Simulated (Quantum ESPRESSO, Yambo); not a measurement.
# CdBr2 (1T monolayer): G0W0 with Yambo, start to end, part 2 of 2

How does a plane-wave GW calculation on CdBr2 (1T monolayer) run from the first input to the gap?

Quantum ESPRESSO 7.5 and Yambo 5.3.0; PBE and many-body steps on it, plane waves. Known limits of the many-body steps: not at the basis limit; no spin-orbit coupling.

So far. Step 3 (Bands along the symmetry lines): The gap is 3.230 eV, −0.001 eV from the run before at this level. Step 4 (Empty states on the mesh, 6×6×1 mesh, 143 bands): On this mesh the gap is 3.231 eV.

## 5. Conversion and set-up

This step: Yambo 5.3.0; conversion and set-up on PBE, plane waves, norm-conserving pseudopotentials.

The states are converted to the many-body program's format and the q mesh is built.

Started as:

```sh
$ (cd o/x.save; p2y > p2y.log; mv SAVE ../..); yambo > setup.log
```

Log:

```text
 Yambo, version 5.3.0

 [02] CORE Variables Setup
 =========================

  [02.01] Unit cells
  ==================

  Cell kind             :  HCP
  Atoms in the cell     :  Cd  Br
  number of Cd atoms    :  1
  number of Br atoms    :  2

  List of atomic masses
  Mass of Cd    :  112.4100
  Mass of Br    :  79.90400

  List of atomic coordinates    : [cc]
  Cd1       :   0.00000   0.00000  14.17295  order 1
  Br1       : -0.51012E-09   4.4357       17.130      order 2
  Br2       :   3.84142   2.21784  11.21557  order 3

  Alat factors          :   7.68284   6.65353  28.34589 [a.u.]
  Direct lattice volume :   1448.98    [a.u.]
  Direct lattice vectors:  A[ 1 ]  A[ 2 ]  A[ 3 ]
   A[ 1 ]:   1.0000      0.28402E-10   0.0000      [iru]
    7.6828      0.18897E-09   0.0000      [cc]
   A[ 2 ]: -0.500000  1.000000  0.000000  [iru]
  -3.841418  6.653531  0.000000  [cc]
   A[ 3 ]:  0.000000  0.000000  1.000000  [iru]
    0.00000   0.00000  28.34589  [cc]

  Recip. lattice volume :  0.171189 [a.u.]
  Recip. lattice vectors:  B[ 1 ]  B[ 2 ]  B[ 3 ]
   B[ 1 ]:  1.000000  0.500000  0.000000  [iku]
   0.817821  0.472169 -0.000000  [cc]
   B[ 2 ]: -0.28402E-10   1.0000       0.0000      [iku]
  -0.23228E-10  0.94434       0.0000      [cc]
   B[ 3 ]:  0.000000  0.000000  1.000000  [iku]
   0.000000 -0.000000  0.221661  [cc]

  [02.02] Symmetries
  ==================

  Inversion symmetry    : yes
  Spatial inversion     : yes
  Inversion index       :   7
  K-space Time-reversal : no
  Magnetic symmetries   : no
  Group table correct   : yes
  Symmetries units      :  [cc]

   [S  1]:   1.0000      0.46980E-26   0.0000     -0.43153E-16   1.0000       0.0000       0.0000       0.0000       1.0000
   [S  2]:   1.0000      0.49193E-10   0.0000      0.56804E-10  -1.0000       0.0000       0.0000       0.0000      -1.0000
   [S  3]: -0.500000  0.866025  0.000000 -0.866025 -0.500000  0.000000  0.000000  0.000000  1.000000
[...]
[S 11]:  0.500000  0.866025  0.000000  0.866025 -0.500000  0.000000  0.000000  0.000000  1.000000
   [S 12]:  0.500000 -0.866025  0.000000 -0.866025 -0.500000  0.000000  0.000000  0.000000  1.000000

  [02.03] Reciprocal space
  ========================

  nG shells         :   7422
  nG charge         :  178489
  nG WFs            :  26167
  nC WFs            :  22326
  G-vecs. in first 80 shells:  [ Number ]
     1    3    5    7    9   15   27   39   41
    53   65   67   79   81   93   99  111  123
   135  137  149  161  167  179  191  203  205
[...]
809   821   827   839   851   863   865   877
  ...
  Shell energy in first 80 shells:  [ mHa ]
[...]
4012.99      4037.55      4111.26      4151.80      4234.09      4240.24      4310.25      4324.99      4406.06
    4597.69      4627.16      4693.49      4756.14      4815.10      4875.29      4897.39      5111.13      5216.76
[...]
K/Q-points units:
  rlu = crystal or reduced units; cc = cartesian coordinates; iku = interal k-units

  K [1]          [rlu]:  0.000000  0.000000  0.000000
         WF components:  22317
  K [2]          [rlu]: -0.14175E-28  0.16667       0.0000
         WF components:  22287
  K [3]          [rlu]:  0.16412E-26  0.33333       0.0000
         WF components:  22290
  K [4]          [rlu]:  0.15232E-26 -0.50000       0.0000
         WF components:  22316
  K [5]          [rlu]:  0.166667  0.166667  0.000000
         WF components:  22244
  K [6]          [rlu]:  0.166667  0.333333  0.000000
         WF components:  22316
  K [7]          [rlu]:  0.333333  0.333333  0.000000
         WF components:  22326

  [02.05] Energies & Occupations
  ==============================

  [X] === General ===
  [X] Electronic Temperature                        :  0.000000  0.000000 [eV K]
  [X] Bosonic    Temperature                        :  0.000000  0.000000 [eV K]
  [X] Finite Temperature mode                       : no
  [X] El. density                                   :  0.25149E+24 [cm-3]
  [X] Fermi Level                                   : -2.057161 [eV]

  [X] === Gaps and Widths ===
  [X] Conduction Band Min                           :  3.230915 [eV]
  [X] Valence Band Max                              :  0.000000 [eV]
  [X] Filled Bands                                  :  27
  [X] Empty Bands                                   :   28  143
  [X] Direct Gap                                    :  3.230915 [eV]
  [X] Direct Gap localized at k                     :  1
  [X] Indirect Gap                                  :  3.230915 [eV]
  [X] Indirect Gap between kpts                     :  1  1
  [X] Last valence band width                       :  0.327292 [eV]
  [X] 1st conduction band width                     :  1.127734 [eV]

  E @ K [1]:  [eV]
  -100.6774  -61.7481  -61.7456  -61.7456  -59.0811  -59.0811  -59.0810  -59.0810
[...]
occ @ K [1]
[...]
E @ K [2]:  [eV]
[...]
occ @ K [2]
[...]
E @ K [3]:  [eV]
[...]
occ @ K [3]
[...]
E @ K [4]:  [eV]
[...]
occ @ K [4]
[...]
E @ K [5]:  [eV]
[...]
occ @ K [5]
[...]
E @ K [6]:  [eV]
[...]
occ @ K [6]
[...]
E @ K [7]:  [eV]
[...]
occ @ K [7]
[...]
0.000000  0.000000  0.000000  0.000000  0.000000  0.000000  0.000000  0.000000
   0.000000  0.000000  0.000000  0.000000  0.000000  0.000000  0.000000  0.000000

 [03] Transferred momenta grid and indexing
 ==========================================

 IBZ Q-points                                      :   7
 BZ  Q-points                                      :   36

 K/Q-points units:
 rlu = crystal or reduced units; cc = cartesian coordinates; iku = interal k-units

 Q [1]          [rlu]:  0.000000  0.000000  0.000000
 Q [2]          [rlu]: -0.83049E-17  0.16667       0.0000
 Q [3]          [rlu]: -0.16610E-16  0.33333       0.0000
 Q [4]          [rlu]:  0.24915E-16 -0.50000       0.0000
 Q [5]          [rlu]:  0.166667  0.166667  0.000000
 Q [6]          [rlu]:  0.166667  0.333333  0.000000
 Q [7]          [rlu]:  0.333333  0.333333  0.000000

  [03.01] X indexes
  =================

   [03.01.01] Sigma indexes
   ========================

 [06] Game Over & Game summary
```

## 6. Screening and self-energy, 6×6×1 mesh, 143 bands, screening to 108.8 eV

G0W0 replaces the xc potential by the self-energy, built once from these orbitals. Only a window of levels is corrected, while the sums run over the empty bands that the input names.

This step: G0W0 on PBE, plane waves, norm-conserving pseudopotentials.

File gw1.in:

```
HF_and_locXC
gw0
dyson
ppa
em1d
rim_cut
rim_w
RandQpts= 3000000
RandGvec= 100 RL
CUTGeo= "slab z"
RandGvecW= 9 RL
EXXRLvcs= 94 Ry
VXCRLvcs= 376 Ry
Chimod= "HARTREE"
% BndsRnXp
 1 | 143 |
%
NGsBlkXp= 8 Ry
% LongDrXp
 1 | 1 | 0 |
%
% GbndRnge
 1 | 143 |
%
DysSolver= "n"
ExtendOut
PPAPntXp= 27.21138 eV
% QPkrange
 1 | 1 | 26 | 29 |
%
```

Started as:

```sh
$ OMP_NUM_THREADS=1 mpirun -n 8 yambo -F gw1.in -J gw1 -C gw1 > gw1.log
```

Log:

```text
 Yambo, version 5.3.0

 [02] CORE Variables Setup
 =========================

  [... cell, symmetries and grids as in the set-up ...]

  [02.05] Energies & Occupations
  ==============================

  [X] === General ===
  [X] Electronic Temperature                        :  0.000000  0.000000 [eV K]
  [X] Bosonic    Temperature                        :  0.000000  0.000000 [eV K]
  [X] Finite Temperature mode                       : no
  [X] El. density                                   :  0.25149E+24 [cm-3]
  [X] Fermi Level                                   : -2.057161 [eV]

  [X] === Gaps and Widths ===
  [X] Conduction Band Min                           :  3.230915 [eV]
  [X] Valence Band Max                              :  0.000000 [eV]
  [X] Filled Bands                                  :  27
  [X] Empty Bands                                   :   28  143
  [X] Direct Gap                                    :  3.230915 [eV]
  [X] Direct Gap localized at k                     :  1
  [X] Indirect Gap                                  :  3.230915 [eV]
  [X] Indirect Gap between kpts                     :  1  1
  [X] Last valence band width                       :  0.327292 [eV]
  [X] 1st conduction band width                     :  1.127734 [eV]

 [03] Transferred momenta grid and indexing
 ==========================================

 IBZ Q-points                                      :   7
 BZ  Q-points                                      :   36

 K/Q-points units:
 rlu = crystal or reduced units; cc = cartesian coordinates; iku = interal k-units

 Q [1]          [rlu]:  0.000000  0.000000  0.000000
 Q [2]          [rlu]: -0.83049E-17  0.16667       0.0000
 Q [3]          [rlu]: -0.16610E-16  0.33333       0.0000
 Q [4]          [rlu]:  0.24915E-16 -0.50000       0.0000
 Q [5]          [rlu]:  0.166667  0.166667  0.000000
 Q [6]          [rlu]:  0.166667  0.333333  0.000000
 Q [7]          [rlu]:  0.333333  0.333333  0.000000

 [04] Coloumb potential Random Integration (RIM)
 ===============================================

 Performing RIM of v_slab

  [04.01] RIM initialization
  ==========================

  * Diagonal components only detected *

  8 x (sBL volume)        :  0.038042 [a.u.]
  sBZ random points       :  3000000
  Points outside the sBZ  :  24000829
  RL volume               :  0.171189 [a.u.]
  Integrated volume       :  0.171183 [a.u.]

  [04.02] RIM integrals
  =====================

  Gamma point sphere radius             :  0.036956 [a.u.]
  Points outside the sphere             :  2398884
  [Int_sBZ(q=0) 1/q^2]*(Vol_sBZ)^(-1/3) =:  7.452341
                                 should be <:  7.795600

  Summary of Coulomb integrals for non-metallic bands |Q|[au] RIM/Bare

  Q [1] 0.100000E-4 0.955968 * Q [2] 0.157390 0.981343
  Q [5] 0.272607 1.019708 * Q [3] 0.314779 1.020320
  Q [6] 0.416414 1.016669 * Q [4] 0.472169 1.014200
  Q [7] 0.545214 1.011113
  Non-periodic chartesian directions : none
  Optical renormalization            :  28.34589 [au]
  Polarizability dimension           : length

 [05] Coloumb potential CutOffslab
 =================================

 Cut directionsZ
 Slab Cutoff:Z
 Symmetry test passed : yes

 [06] Dipoles
 ============

  [06.01] Setup: observables and procedures
  =========================================

  [WARNING] [x,Vnl] slows the Dipoles computation. To neglect it rename the ns.kb_pp file

 [07] Dynamic Dielectric Matrix (PPA)
 ====================================

 [SLK-Inversion]  Pools        :  2
 [SLK-Inversion]  BLACS grid   :  2  2

 [WR./gw1//ndb.pp]---------------------------------------------------------------
  Brillouin Zone Q/K grids (IBZ/BZ)                :    7   36    7   36
  RL vectors                                       :  26181 [WF]
  Coulomb cutoff potential                         : slab z
  Electronic Temperature                           :  0.000000 [K]
  Bosonic    Temperature                           :  0.000000 [K]
  PPA    diel. fun.  energies                      : Perdew, Burke & Ernzerhof(X)+Perdew, Burke & Ernzerhof(C)
  wavefunctions                                    : Perdew, Burke & Ernzerhof(X)+Perdew, Burke & Ernzerhof(C)
  Global Gauge                                     : length
  X matrix size                                    :   571
  X band range                                     :    1  143
  X e/h energy range                               : -1.000000 -1.000000 [eV]
  X Time ordering                                  : R
  X Hxc Kernel                                     : HARTREE
  X Drude frequency                                :  0.000000  0.000000
  X poles                                          :  100.0000 [o/o]
  RL vectors in the sum                            :  26181
  [r,Vnl] included                                 : yes
  Field direction                                  :  0.707107E-5  0.707107E-5   0.00000
  BZ energy Double Grid                            : no
  BZ energy DbGd points                            : 0
  BZ Q point size factor                           : -1.000000
  X Optical Averaged directions                    : none

 [08] Local Exchange-Correlation + Non-Local Fock
 ================================================

 [VXC] Plane waves :  178489
 [EXS] Plane waves :  22353

 QP @ state[ 1 ] K range:  1  1
 QP @ state[ 1 ] b range:  26  29

 [xc] Functional : Perdew, Burke & Ernzerhof(X)+Perdew, Burke & Ernzerhof(C)
 [xc] LIBXC used to calculate xc functional
  PP Number of Atomic Species                      :  2
  NLCC RL compoments                               :  178489
  PP Number of Atomic Species                      :  2
  NLCC RL compoments                               :  178489

 [xc] E_xc :  -40.27677 [Ha]
      E_xc :  -80.55353 [Ry]

  Local XC kind (lXC) : Perdew, Burke & Ernzerhof(X)+Perdew, Burke & Ernzerhof(C)
  Non-Local XC kind (nlXC) : Hartree-Fock

  Corrections @ K [1] :  [eV]
 <26|nlXC|26> = -20.94929  0.71842E-17 <26|lXC|26> = -15.98668 -0.11801E-16
 <27|nlXC|27> = -20.94929  0.43233E-17 <27|lXC|27> = -15.98667  0.18882E-15
 <28|nlXC|28> = -8.917915  0.98727E-18 <28|lXC|28> = -12.06568 -0.37763E-15
 <29|nlXC|29> = -5.186286 -0.77475E-18 <29|lXC|29> = -8.992293  0.37763E-15

 [09] Dyson equation: Newton solver
 ==================================

  [09.01] RIM-W interpolation
  ===========================

  [WARNING] RIM-W works only for 2D semiconductors with slab cutoff
  Found compatible q grid: 2D
  q_min[ 1 ]:  0.16667      0.44643E-11   0.0000     [rlu]
   0.166667  0.083333  0.000000 [iku]
  q_min[ 2 ]:  0.83049E-17  0.16667       0.0000     [rlu]
  -0.47336E-11  0.16667       0.0000     [iku]
  G-vectors :   9
  G-vectors loaded:   61
  Number of interpolated frequencies:  2

  Evaluating coefficients q = 0
  Evaluating coefficients q = 0

  [09.02] RIM-W integrals
  =======================

  8 x (sBL volume)        :  0.038042 [a.u.]
  sBZ random points       :  3000000
  Points outside the sBZ  :  24000829
  RL volume               :  0.171189 [a.u.]
  Integrated volume       :  0.171183 [a.u.]

  [09.03] RIM integrals
  =====================

  Comparison between head Wc = W - v averages: < Wc > [au] RIM-W/RIM

   < -Wc [Q = 1] > 0.174710E-1 0.114057E-4 * < -Wc [Q = 2] > 0.004094 0.003961
   < -Wc [Q = 3] > 0.856937E-3 0.844399E-3 * < -Wc [Q = 4] > 0.306793E-3 0.303810E-3
   < -Wc [Q = 5] > 0.001216 0.001197 * < -Wc [Q = 6] > 0.429430E-3 0.425604E-3
   < -Wc [Q = 7] > 0.213853E-3 0.212887E-3

  Comparison between head Wc = W - v averages: < Wc > [au] RIM-W/RIM

   < -Wc [G = 1,G`=0] > 0.174710E-1 0.114057E-4 * < -Wc [G = 2,G`=0] >-0.001282 0.000000
   < -Wc [G = 3,G`=0] >-0.001282 0.000000 * < -Wc [G = 4,G`=0] >-0.652593E-5  0.00000
   < -Wc [G = 5,G`=0] >-0.652141E-5  0.00000 * < -Wc [G = 6,G`=0] > 0.100133E-3  0.00000
   < -Wc [G = 7,G`=0] > 0.100130E-3  0.00000 * < -Wc [G = 8,G`=0] >-0.169083E-4  0.00000
   < -Wc [G = 9,G`=0] >-0.169084E-4  0.00000

 [10] G0W0 (W PPA)
 =================

 [  GW  ] Bands range     :    1  143
 [GW/PPA] G damping       :  0.100000 [eV]

 QP @ state[ 1 ] K range:  1  1
 QP @ state[ 1 ] b range:  26  29

  Sc/G bands                                       :    1  143
  Sc/G damping                                     :  0.100000 ev
  Sc bands terminator                              : no
  Sx RL components                                 :  22353

  QP @ state[ 1 ] K range                          :  1  1
  QP @ state[ 1 ] b range                          :  26  29
  GF energies kind                                 : Perdew, Burke & Ernzerhof(X)+Perdew, Burke & Ernzerhof(C)
  GF WF`s kind                                     : Perdew, Burke & Ernzerhof(X)+Perdew, Burke & Ernzerhof(C)
  Xs energies kind                                 : Perdew, Burke & Ernzerhof(X)+Perdew, Burke & Ernzerhof(C)
  Xs WF`s kind                                     : Perdew, Burke & Ernzerhof(X)+Perdew, Burke & Ernzerhof(C)

 [14] Game Over & Game summary
```

Numbers from this step:

```
G0W0 gap on the points computed              : 6.116 eV
starting gap on the mesh                     : 3.231 eV
k of the valence top                         : 0, 0, 0
k of the conduction bottom                   : 0, 0, 0
least direct G0W0 gap on the computed points : 6.116 eV
Z at the valence top                         : 0.8078
Z at the conduction bottom                   : 0.8431
```

The gap on the mesh goes from 3.23 eV to 6.12 eV, a correction of +2.89 eV.

Limits: finite bands, cutoff and mesh; no spin-orbit coupling. v1 is the top filled band, c1 the lowest empty one. Levels before and after the correction, in eV, zero at the valence-band top of each column:

|  | conduction bottom | valence top |
| --- | --- | --- |
| Kohn-Sham | 3.23 | 0.00 |
| G0W0 | 6.12 | 0.00 |

|  | level | energy (eV) |
| --- | --- | --- |
| Kohn-Sham | Γ v2-v1 | 0.000 |
| Kohn-Sham | Γ c1 | 3.231 |
| Kohn-Sham | Γ c2 | 5.381 |
| G0W0 | Γ v2-v1 | 0.000 |
| G0W0 | Γ c1 | 6.116 |
| G0W0 | Γ c2 | 8.330 |

## 7. Where the time went

Times are wall times on the hardware named with each run, good to a factor of about two.

| step | time | memory (GiB) |
| --- | --- | --- |
| ground state | 23 s | 1.5 |
| bands along the symmetry lines | 14 s | 1.3 |
| empty states on the mesh | 36 s | 1.6 |

## 8. What came out

```
PBE gap              : 3.23 eV, indirect (only 1 meV under the direct gap)
G0W0 gap on the mesh : 6.12 eV
GW settings          : 6×6×1 mesh, 143 bands, screening to 108.8 eV, Godby-Needs plasmon pole
known limits         : not at the basis limit; no spin-orbit coupling
```

In words: G0W0 moves the gap on the mesh from 3.23 eV to 6.12 eV (+2.89 eV), with Z of 0.81 and 0.84 at the edges. Only 1 of the mesh's irreducible points was corrected, so a valley elsewhere could overtake. The dearest step here is «screening and self-energy». Bands and cutoff are finite, so the gap is not at the basis limit. The miss can reach some tenths of an eV and take either sign; the mesh is an error of its own. In the G0W0 run levels were corrected at 1 k point alone, so a gap called «on the mesh» is the least over those, and an edge elsewhere would be missed. The many-body steps are scalar-relativistic: spin-orbit coupling is not in them.

[Paths, hosts, dates, memory and timing lines, banners, echoed tables and standing remarks are left out of the program output.]

[Logs are printed without paths, hosts, clocks, repeated set-up lines and the standing remarks that a program may print on its own settings, such as how far it seeks lower states.]

[Runs of the session that timed out or met a known fault of the program may be left out.]

[Hosts, paths, dates, database ids (printed as entryN), source tags and the programs' standing remarks are cut or masked in the printed files.]
